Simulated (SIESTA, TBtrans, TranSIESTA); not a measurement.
# C4 chain between two Bi chains (relaxed at zero bias, lead layers held): electron transport

Wanted: T(E) and the current-voltage curve of C4 chain between two Bi chains (relaxed at zero bias, lead layers held). The current runs along the third cell vector; the first and last atoms are layers of the leads.

Method: LDA, numerical atomic orbitals (DZP), PseudoDojo norm-conserving files converted to PSML; Green functions with half-infinite leads, in the first sound run; inputs show where later runs differ, in SIESTA 5.4.2, TranSIESTA 5.4.2 and TBtrans 5.4.2.

Most raw output is cut from this account.

## 1. Starting point

The cell holds 14 atoms: 10 Bi and 4 C. Cell: a = 9.000 Å, b = 9.000 Å, c = 33.985 Å, α = 90.0°, β = 90.0°, γ = 90.0°. Regions: left electrode layer, 3 atoms (3 Bi); scattering region, 8 atoms (4 Bi and 4 C); right electrode layer, 3 atoms (3 Bi). Vacuum lies along a and b. The structure's axis is c.

## 2. Relaxation with the leads held

Contact distances set the coupling to the leads, so they are relaxed before any transport step; the lead layers are held so that they stay copies of the electrode cell.

RELAX.fdf

```
SystemLabel RELAX
NumberOfAtoms 14
NumberOfSpecies 2
%block ChemicalSpeciesLabel
  1 83 Bi
  2 6 C
%endblock ChemicalSpeciesLabel
LatticeConstant 1.0 Ang
%block LatticeVectors
  9.000000 0.000000 0.000000
  0.000000 9.000000 0.000000
  0.000000 0.000000 33.984600
%endblock LatticeVectors
AtomicCoordinatesFormat Ang
%block AtomicCoordinatesAndAtomicSpecies
  4.500000 4.500000 1.450000 1
  4.500000 4.500000 4.350000 1
  4.500000 4.500000 7.250000 1
  4.500000 4.500000 10.150000 1
  4.500000 4.500000 13.050000 1
  4.500000 4.500000 15.092300 2
  4.500000 4.500000 16.322300 2
  4.500000 4.500000 17.662300 2
  4.500000 4.500000 18.892300 2
  4.500000 4.500000 20.934600 1
  4.500000 4.500000 23.834600 1
  4.500000 4.500000 26.734600 1
  4.500000 4.500000 29.634600 1
  4.500000 4.500000 32.534600 1
%endblock AtomicCoordinatesAndAtomicSpecies
XC.Functional LDA
XC.Authors PW92
PAO.BasisSize DZP
PAO.EnergyShift 0.01 Ry
PAO.SplitNorm 0.15
Mesh.Cutoff 250 Ry
ElectronicTemperature 800 K
Spin non-polarized
MaxSCFIterations 100
SCF.MustConverge false
SCF.DM.Tolerance 0.0002
SCF.H.Tolerance 0.002 eV
SCF.Mixer.Method Pulay
SCF.Mixer.Weight 0.1
SCF.Mixer.History 10
WriteMullikenPop 1
%block kgrid.MonkhorstPack
  1 0 0 0.0
  0 1 0 0.0
  0 0 3 0.0
%endblock kgrid.MonkhorstPack
MD.TypeOfRun Broyden
MD.Steps 40
MD.MaxForceTol 0.05 eV/Ang
MD.MaxDispl 0.15 Ang
Geometry.Must.Converge false
WriteForces true
WriteMDXmol true
%block Geometry.Constraints
  atom [1 -- 3]
  atom [12 -- 14]
%endblock Geometry.Constraints
```

Command:

```bash
OMP_NUM_THREADS=1 mpirun -n 2 siesta RELAX.fdf > relax.out
```

The job ended after 1.9 min (2 MPI ranks of Arm Neoverse V2, shared host; peak memory 0.75 GiB).

Relaxation path:

| step | energy less that of the first step (eV) |
| --- | --- |
| 1 | 0.0000 |
| 2 | 0.9897 |
| 3 | -0.1916 |
| 4 | -0.2377 |
| 5 | -0.3051 |
| 6 | -0.3364 |
| 7 | -0.3335 |
| 8 | -0.3283 |
| 9 | -0.3433 |
| 10 | -0.3435 |
| 11 | -0.3440 |

The atoms that moved most (Å):

| atom | dx | dy | dz | length |
| --- | --- | --- | --- | --- |
| Bi11 | 0.000 | 0.000 | 0.133 | 0.133 |
| Bi4 | 0.000 | 0.000 | -0.133 | 0.133 |
| Bi10 | 0.000 | 0.000 | 0.085 | 0.085 |
| Bi5 | 0.000 | 0.000 | -0.085 | 0.085 |
| C9 | 0.000 | 0.000 | 0.047 | 0.047 |
| C6 | 0.000 | 0.000 | -0.047 | 0.047 |

The relaxed structure:

```xyz
14
Lattice="9.0000 0.0000 0.0000 0.0000 9.0000 0.0000 0.0000 0.0000 33.9846" Properties=species:S:1:pos:R:3
Bi    4.5000    4.5000    1.4500
Bi    4.5000    4.5000    4.3500
Bi    4.5000    4.5000    7.2500
Bi    4.5000    4.5000   10.0172
Bi    4.5000    4.5000   12.9646
C     4.5000    4.5000   15.0454
C     4.5000    4.5000   16.3269
C     4.5000    4.5000   17.6577
C     4.5000    4.5000   18.9392
Bi    4.5000    4.5000   21.0200
Bi    4.5000    4.5000   23.9674
Bi    4.5000    4.5000   26.7346
Bi    4.5000    4.5000   29.6346
Bi    4.5000    4.5000   32.5346
```

This step gave:

```yaml
free_energy: -22910.6936 eV
fermi_energy: -4.367 eV
orbitals: 232
largest_force_component_on_a_free_atom: 0.001665 eV/Å
geometry_steps: 12
```

The path lists 11 of the run's 12 geometries; the energy of the last one is missing from the table. From the first geometry to the last the energy changes by -0.344 eV.

## 3. The electrode

This step: LDA, numerical atomic orbitals (DZP), PseudoDojo norm-conserving files converted to PSML; periodic bulk run (SIESTA 5.4.2).

System of this step: principal layer of the lead. The cell holds 3 atoms: 3 Bi. Cell: a = 9.000 Å, b = 9.000 Å, c = 8.700 Å, α = 90.0°, β = 90.0°, γ = 90.0°. Vacuum lies along a and b. The structure's axis is c.

The half-infinite leads enter through self-energies, which come from the Hamiltonian of one bulk principal layer. This run also gives the lead's Fermi level, to which the junction is matched.

ELEC.fdf

```
SystemLabel ELEC
NumberOfAtoms 3
NumberOfSpecies 2
%block ChemicalSpeciesLabel
  1 83 Bi
  2 6 C
%endblock ChemicalSpeciesLabel
LatticeConstant 1.0 Ang
%block LatticeVectors
  9.000000 0.000000 0.000000
  0.000000 9.000000 0.000000
  0.000000 0.000000 8.700000
%endblock LatticeVectors
AtomicCoordinatesFormat Ang
%block AtomicCoordinatesAndAtomicSpecies
  4.500000 4.500000 1.450000 1
  4.500000 4.500000 4.350000 1
  4.500000 4.500000 7.250000 1
%endblock AtomicCoordinatesAndAtomicSpecies
XC.Functional LDA
XC.Authors PW92
PAO.BasisSize DZP
PAO.EnergyShift 0.01 Ry
PAO.SplitNorm 0.15
Mesh.Cutoff 250 Ry
ElectronicTemperature 300 K
Spin non-polarized
MaxSCFIterations 200
SCF.MustConverge true
SCF.DM.Tolerance 0.0001
SCF.H.Tolerance 0.001 eV
SCF.Mixer.Method Pulay
SCF.Mixer.Weight 0.1
SCF.Mixer.History 10
WriteMullikenPop 1
%block kgrid.MonkhorstPack
  1 0 0 0.0
  0 1 0 0.0
  0 0 36 0.0
%endblock kgrid.MonkhorstPack
Diag.ParallelOverK true
TS.HS.Save true
```

Command:

```bash
OMP_NUM_THREADS=1 mpirun -n 2 siesta ELEC.fdf > main.lead.out
```

It took 3.2 s on 2 MPI ranks; peak memory 0.41 GiB.

Numbers from this step:

```
free energy                                    : -6679.1252 eV
Fermi energy                                   : -4.263 eV
orbitals                                       : 54
largest coupling past the next principal layer : 0 eV
```

SIESTA lists orbital radii in bohr. The longest on the lead's atoms, 6.98 bohr, is 3.69 Å, so two such orbitals overlap up to 7.39 Å; the nearest atoms of layers two apart are 11.60 Å apart. The projectors of the pseudopotentials let the Hamiltonian reach a little farther than the overlap.

A principal layer may touch only the next one. The stored Hamiltonian has no element past the next layer.

## 4. The junction at zero bias

This step: LDA, numerical atomic orbitals (DZP), PseudoDojo norm-conserving files converted to PSML; open system by non-equilibrium Green functions (TranSIESTA 5.4.2).

System of this step: C4 chain between two Bi chains as built, then relaxed. The cell holds 14 atoms: 10 Bi and 4 C. Cell: a = 9.000 Å, b = 9.000 Å, c = 33.985 Å, α = 90.0°, β = 90.0°, γ = 90.0°. Regions: left electrode layer, 3 atoms (3 Bi); scattering region, 8 atoms (4 Bi and 4 C); right electrode layer, 3 atoms (3 Bi). Vacuum lies along a and b. The structure's axis is c.

Now the junction itself. A periodic cycle gives a start, then the density is found from Green functions with open boundaries, summed on a complex contour that starts below the deepest valence shell.

DEV.fdf

```
SystemLabel DEV
NumberOfAtoms 14
NumberOfSpecies 2
%block ChemicalSpeciesLabel
  1 83 Bi
  2 6 C
%endblock ChemicalSpeciesLabel
LatticeConstant 1.0 Ang
%block LatticeVectors
  9.000000 0.000000 0.000000
  0.000000 9.000000 0.000000
  0.000000 0.000000 33.984600
%endblock LatticeVectors
AtomicCoordinatesFormat Ang
%block AtomicCoordinatesAndAtomicSpecies
  4.500000 4.500000 1.450000 1
  4.500000 4.500000 4.350000 1
  4.500000 4.500000 7.250000 1
  4.500000 4.500000 10.017211 1
  4.500000 4.500000 12.964582 1
  4.500000 4.500000 15.045428 2
  4.500000 4.500000 16.326942 2
  4.500000 4.500000 17.657667 2
  4.500000 4.500000 18.939175 2
  4.500000 4.500000 21.020024 1
  4.500000 4.500000 23.967392 1
  4.500000 4.500000 26.734600 1
  4.500000 4.500000 29.634600 1
  4.500000 4.500000 32.534600 1
%endblock AtomicCoordinatesAndAtomicSpecies
XC.Functional LDA
XC.Authors PW92
PAO.BasisSize DZP
PAO.EnergyShift 0.01 Ry
PAO.SplitNorm 0.15
Mesh.Cutoff 250 Ry
ElectronicTemperature 300 K
Spin non-polarized
MaxSCFIterations 200
SCF.MustConverge true
SCF.DM.Tolerance 0.002
SCF.H.Tolerance 0.03 eV
TS.SCF.DM.Tolerance 0.0001
TS.SCF.H.Tolerance 2.205e-04 Ry
SCF.Mixer.Method Pulay
SCF.Mixer.Weight 0.1
SCF.Mixer.History 10
WriteMullikenPop 1
%block kgrid.MonkhorstPack
  1 0 0 0.0
  0 1 0 0.0
  0 0 5 0.0
%endblock kgrid.MonkhorstPack
%block TS.Elecs
  Left
  Right
%endblock TS.Elecs
%block TS.Elec.Left
  HS ELEC.TSHS
  chemical-potential Left
  semi-inf-direction -A3
  electrode-position 1
  bulk true
  Eta 0.0001 eV
  Out-of-core true
  tbt.Out-of-core false
%endblock TS.Elec.Left
%block TS.Elec.Right
  HS ELEC.TSHS
  chemical-potential Right
  semi-inf-direction +A3
  electrode-position end -1
  bulk true
  Eta 0.0001 eV
  Out-of-core true
  tbt.Out-of-core false
%endblock TS.Elec.Right
%block TS.ChemPots
  Left
  Right
%endblock TS.ChemPots
%block TS.ChemPot.Left
  mu V/2
  contour.eq
    begin
      C-Left
      T-Left
    end
%endblock TS.ChemPot.Left
%block TS.Contour.C-Left
  part circle
  from -50.0 eV + V/2 to -10 kT + V/2
  points 25
  method g-legendre
%endblock TS.Contour.C-Left
%block TS.Contour.T-Left
  part tail
  from prev to inf
  points 10
  method g-fermi
%endblock TS.Contour.T-Left
%block TS.ChemPot.Right
  mu -V/2
  contour.eq
    begin
      C-Right
      T-Right
    end
%endblock TS.ChemPot.Right
%block TS.Contour.C-Right
  part circle
  from -50.0 eV - V/2 to -10 kT - V/2
  points 25
  method g-legendre
%endblock TS.Contour.C-Right
%block TS.Contour.T-Right
  part tail
  from prev to inf
  points 10
  method g-fermi
%endblock TS.Contour.T-Right
TS.Elecs.Neglect.Principal true
TS.Contours.Eq.Pole 2.5 eV
%block TS.Contours.nEq
  neq
%endblock TS.Contours.nEq
%block TS.Contour.nEq.neq
  part line
  from -|V|/2 - 5 kT to |V|/2 + 5 kT
  delta 0.02 eV
  method mid-rule
%endblock TS.Contour.nEq.neq
SaveElectrostaticPotential true
DM.UseSaveDM true
SolutionMethod transiesta
TS.Voltage 0 eV
TS.SCF.dQ.Converge false
TS.Contours.nEq.Eta 0.005 eV
```

Command:

```bash
OMP_NUM_THREADS=1 mpirun -n 2 siesta DEV.fdf > main.scf0.out
```

The job ended after 20 s (2 MPI ranks; peak memory 0.72 GiB).

Numbers from this step:

- orbitals: 232
- excess charge of the open region: 0.0484 e

The open region is not held to a fixed charge; it ends 0.048 electron over neutrality, which can shift levels.

## 5. Transmission at zero bias

This step: LDA, numerical atomic orbitals (DZP), PseudoDojo norm-conserving files converted to PSML; open system by non-equilibrium Green functions (TBtrans 5.4.2).

With the Hamiltonian fixed, the transmission follows on an energy grid along the real axis; no further self-consistency is needed.

TBT.fdf

```
TS.Voltage 0 eV
%block TBT.k
  1 0 0 0.0
  0 1 0 0.0
  0 0 1 0.0
%endblock TBT.k
%block TBT.Contour.line
  from -2.0125 eV to 2.0125 eV
  delta 0.025 eV
  method mid-rule
%endblock TBT.Contour.line
TBT.T.Bulk true
TBT.DOS.Gf true
TBT.T.Eig 3
TBT.Elecs.Eta 0.0001 eV
TBT.DOS.A true
TBT.Current.Orb true
%include DEV.fdf
```

Command:

```bash
OMP_NUM_THREADS=1 mpirun -n 2 tbtrans TBT.fdf > main.tbt0.out
```

The job ended after 2.2 s (2 MPI ranks; peak memory 0.18 GiB).

This step gave:

```yaml
transmission_at_the_fermi_level: 1.998
open_channels_of_the_lead: 2.999
conductance: 1.997 G₀
thermopower: 0.06675 μV/K
```

One spin. Table of transmission by energy, zero at the Fermi level:

| energy (eV) | transmission |
| --- | --- |
| -2.000 | 0.00134 |
| -1.800 | 0.00132 |
| -1.600 | 0.00128 |
| -1.400 | 0.314 |
| -1.200 | 0.495 |
| -1.000 | 0.623 |
| -0.800 | 0.914 |
| -0.600 | 1.39 |
| -0.400 | 1.82 |
| -0.200 | 1.98 |
| -0.025 | 2.00 |
| 0.000 | 2.00 |
| 0.200 | 1.97 |
| 0.400 | 1.81 |
| 0.600 | 1.50 |
| 0.800 | 1.18 |
| 1.000 | 0.964 |
| 1.200 | 0.867 |
| 1.400 | 0.882 |
| 1.600 | 1.01 |
| 1.700 | 1.08 |
| 1.800 | 6.6e-4 |
| 2.000 | 6.9e-4 |

Mulliken DOS an atom, one spin over height of the atomic layer and energy from the Fermi level.

Values in states/eV, 22 rows by 8 columns, each cell a mean:
```
0.09 0.03 0.02 0.00 0.00 0.02 0.03 0.09
0.86 0.28 0.06 0.05 0.05 0.06 0.28 0.86
0.94 0.31 0.08 0.06 0.06 0.08 0.31 0.94
0.81 0.30 0.08 0.06 0.06 0.08 0.30 0.81
0.72 0.33 0.08 0.06 0.06 0.08 0.33 0.72
0.63 0.38 0.08 0.07 0.07 0.08 0.38 0.63
0.54 0.45 0.09 0.08 0.08 0.09 0.45 0.54
0.45 0.54 0.10 0.09 0.09 0.10 0.54 0.45
0.39 0.60 0.11 0.10 0.10 0.11 0.60 0.39
0.38 0.61 0.12 0.11 0.11 0.12 0.61 0.38
0.41 0.61 0.12 0.11 0.11 0.12 0.61 0.41
0.42 0.63 0.12 0.11 0.11 0.12 0.63 0.42
0.41 0.71 0.12 0.11 0.11 0.12 0.71 0.41
0.45 0.77 0.12 0.11 0.11 0.12 0.77 0.45
0.58 0.72 0.11 0.10 0.10 0.11 0.72 0.58
0.78 0.60 0.09 0.08 0.08 0.09 0.60 0.78
0.98 0.49 0.09 0.07 0.07 0.09 0.49 0.98
1.22 0.42 0.09 0.06 0.06 0.09 0.42 1.22
1.20 0.34 0.07 0.05 0.05 0.07 0.34 1.20
0.08 0.03 0.03 0.00 0.00 0.03 0.03 0.08
0.07 0.03 0.03 0.00 0.00 0.03 0.03 0.07
0.06 0.03 0.03 0.00 0.00 0.03 0.03 0.06
```
Columns: height of the atomic layer (Å) from 10.0 to 24.0 (not evenly spaced); rows upwards: energy from the Fermi level (eV) from -2 to 2.

One spin. Table of open channels of the lead by energy, zero at the Fermi level:

| energy (eV) | open channels of the lead |
| --- | --- |
| -2.000 | 1.000 |
| -1.800 | 1.000 |
| -1.600 | 1.000 |
| -1.400 | 3.00 |
| -1.200 | 3.00 |
| -1.000 | 3.00 |
| -0.800 | 3.00 |
| -0.600 | 3.00 |
| -0.400 | 3.00 |
| -0.200 | 3.00 |
| 0.000 | 3.00 |
| 0.200 | 3.00 |
| 0.400 | 3.00 |
| 0.600 | 3.00 |
| 0.800 | 3.00 |
| 1.000 | 3.00 |
| 1.200 | 3.00 |
| 1.400 | 3.00 |
| 1.600 | 3.00 |
| 1.800 | 1.000 |
| 2.000 | 1.000 |

The density of states, device has structure finer than the step of the table below, so its rows give means over 0.1 eV, whole bins alone (the curve runs from -2 to 2 eV). Peaks (eV: height): -1.38: 4.09, 1.75: 3.91.

One spin; device region. Density of states, device against energy, zero at the Fermi level; means over each step:

energy (eV), density of states, device (states/eV) and a bar:
```
     -1.9       0.25 
     -1.8       0.26 
     -1.7       0.26 
     -1.6       0.27 
     -1.5       0.28 
     -1.4       3.13 ########################
     -1.3       3.89 ##############################
     -1.2       3.59 ############################
     -1.1       3.38 ##########################
     -1.0       3.23 #########################
     -0.9       3.14 ########################
     -0.8       3.08 #######################
     -0.7       3.04 #######################
     -0.6       3.00 #######################
     -0.5       2.94 ######################
     -0.4       2.85 #####################
     -0.3       2.74 #####################
     -0.2       2.64 ####################
     -0.1       2.56 ###################
      0.0       2.51 ###################
      0.1       2.48 ##################
      0.2       2.46 ##################
      0.3       2.45 ##################
      0.4       2.43 ##################
      0.5       2.41 ##################
      0.6       2.38 ##################
      0.7       2.35 #################
      0.8       2.32 #################
      0.9       2.31 #################
      1.0       2.32 #################
      1.1       2.34 #################
      1.2       2.38 ##################
      1.3       2.44 ##################
      1.4       2.54 ###################
      1.5       2.67 ####################
      1.6       2.89 ######################
      1.7       3.39 ##########################
      1.8       1.44 ##########
      1.9       0.27
```

The eigenchannel transmission by energy, zero at the Fermi level:

| energy (eV) | channel 1 | channel 2 | channel 3 |
| --- | --- | --- | --- |
| -2.000 | 0.00134 | 1.6e-11 | 1.6e-11 |
| -1.900 | 0.00133 | 1.6e-11 | 1.6e-11 |
| -1.800 | 0.00132 | 2.8e-11 | 2.8e-11 |
| -1.700 | 0.00130 | 7.6e-11 | 7.6e-11 |
| -1.600 | 0.00128 | 3.5e-10 | 3.5e-10 |
| -1.500 | 0.00125 | 5.0e-9 | 5.0e-9 |
| -1.400 | 0.156 | 0.156 | 0.00123 |
| -1.300 | 0.231 | 0.231 | 0.00120 |
| -1.200 | 0.247 | 0.247 | 0.00117 |
| -1.100 | 0.271 | 0.271 | 0.00114 |
| -1.000 | 0.311 | 0.311 | 0.00111 |
| -0.900 | 0.371 | 0.371 | 0.00108 |
| -0.800 | 0.456 | 0.456 | 0.00105 |
| -0.700 | 0.566 | 0.566 | 0.00102 |
| -0.600 | 0.692 | 0.692 | 9.8e-4 |
| -0.500 | 0.815 | 0.815 | 9.5e-4 |
| -0.400 | 0.910 | 0.910 | 9.2e-4 |
| -0.300 | 0.966 | 0.966 | 8.9e-4 |
| -0.200 | 0.991 | 0.991 | 8.6e-4 |
| -0.100 | 0.998 | 0.998 | 8.4e-4 |
| 0.000 | 0.999 | 0.999 | 8.1e-4 |
| 0.100 | 0.996 | 0.996 | 7.9e-4 |
| 0.200 | 0.985 | 0.985 | 7.7e-4 |
| 0.300 | 0.957 | 0.957 | 7.5e-4 |
| 0.400 | 0.906 | 0.906 | 7.3e-4 |
| 0.500 | 0.834 | 0.834 | 7.1e-4 |
| 0.600 | 0.749 | 0.749 | 6.9e-4 |
| 0.700 | 0.665 | 0.665 | 6.8e-4 |
| 0.800 | 0.589 | 0.589 | 6.7e-4 |
| 0.900 | 0.528 | 0.528 | 6.6e-4 |
| 1.000 | 0.481 | 0.481 | 6.5e-4 |
| 1.100 | 0.450 | 0.450 | 6.5e-4 |
| 1.200 | 0.433 | 0.433 | 6.4e-4 |
| 1.300 | 0.430 | 0.430 | 6.4e-4 |
| 1.400 | 0.441 | 0.441 | 6.4e-4 |
| 1.500 | 0.466 | 0.466 | 6.4e-4 |
| 1.600 | 0.506 | 0.506 | 6.5e-4 |
| 1.700 | 0.541 | 0.541 | 6.5e-4 |
| 1.800 | 6.6e-4 | 5.1e-7 | 5.1e-7 |
| 1.900 | 6.7e-4 | 1.0e-8 | 1.0e-8 |
| 2.000 | 6.9e-4 | 2.0e-9 | 2.0e-9 |

The conductance is 2.00 G0. The largest eigenchannels at the Fermi level pass 1.00 and 1.00. By hand: With G0 = 2e²/h = 77.48 µS, G = 2.00 × 77.48 µS = 155 µS, a resistance of 6.46 kΩ.

## 6. The open system under bias, bias -0.3 V

This step: LDA, numerical atomic orbitals (DZP), PseudoDojo norm-conserving files converted to PSML; open system by non-equilibrium Green functions (TranSIESTA 5.4.2).

The lower lead's level is set to -0.15 eV and the upper one's to +0.15 eV. The run starts from the density of the voltage before, since a large jump in bias often fails to converge.

Edit DEV.fdf of step 4 so:

```diff
@@ -38,3 +38,3 @@
 Spin non-polarized
-MaxSCFIterations 200
+MaxSCFIterations 120
 SCF.MustConverge true
@@ -43,6 +43,6 @@
 TS.SCF.DM.Tolerance 0.0001
-TS.SCF.H.Tolerance 2.205e-04 Ry
+TS.SCF.H.Tolerance 3.675e-04 Ry
 SCF.Mixer.Method Pulay
 SCF.Mixer.Weight 0.1
-SCF.Mixer.History 10
+SCF.Mixer.History 4
 WriteMullikenPop 1
@@ -135,3 +135,3 @@
 SolutionMethod transiesta
-TS.Voltage 0 eV
+TS.Voltage -0.3 eV
 TS.SCF.dQ.Converge false
```

Command:

```bash
OMP_NUM_THREADS=1 mpirun -n 2 siesta DEV.fdf > main.scf-0.3.out
```

Run time: 13 s. Hardware: 2 MPI ranks; peak memory 0.75 GiB.

Numbers from this step:

```yaml
excess_charge_of_the_open_region: 0.0468 e
```

The potential energy less that at 0 V, bias -0.3 V oscillates, so the rows of the table below give means over windows of 2 Å about each position, cut where the curve ends. Its maxima inside the range that stand out by 2 % of the span (Å: eV): 5.7: -0.118, 10.1: -0.0316, 12.8: -0.00535, 19.3: 0.0142, 23.0: 0.0580, 25.8: 0.138. Its minima: 8.2: -0.148, 10.9: -0.0555, 14.5: -0.0285, 21.0: 0.00138, 23.9: 0.0269, 28.1: 0.114.

Electrostatic, mean over the points within 1.5 Å of the atoms' projections. Potential energy less that at 0 V, bias -0.3 V against z; means over each step:

| z (Å) | potential energy less that at 0 V, bias -0.3 V (eV) |
| --- | --- |
| 0 | -0.146 |
| 2 | -0.136 |
| 4 | -0.123 |
| 6 | -0.120 |
| 8 | -0.139 |
| 10 | -0.0555 |
| 12 | -0.0225 |
| 14 | -0.0197 |
| 16 | -0.00497 |
| 18 | 0.00591 |
| 20 | 0.00645 |
| 22 | 0.0243 |
| 24 | 0.0514 |
| 26 | 0.130 |
| 28 | 0.116 |
| 30 | 0.122 |
| 32 | 0.136 |

The open region is not held to a fixed charge; it ends 0.047 electron over neutrality, which can shift levels. Over a third of the bias falls in the electrode layers or within 2 Å of them; a longer scattering region was not tried.

(Continued in part 2 of 2.)

[Logs are printed without paths, hosts, clocks, repeated set-up lines and the standing remarks that a program may print on its own settings, such as how far it seeks lower states.]

[Hosts, paths, dates, database ids (printed as entryN), source tags and the programs' standing remarks are cut or masked in the printed files.]
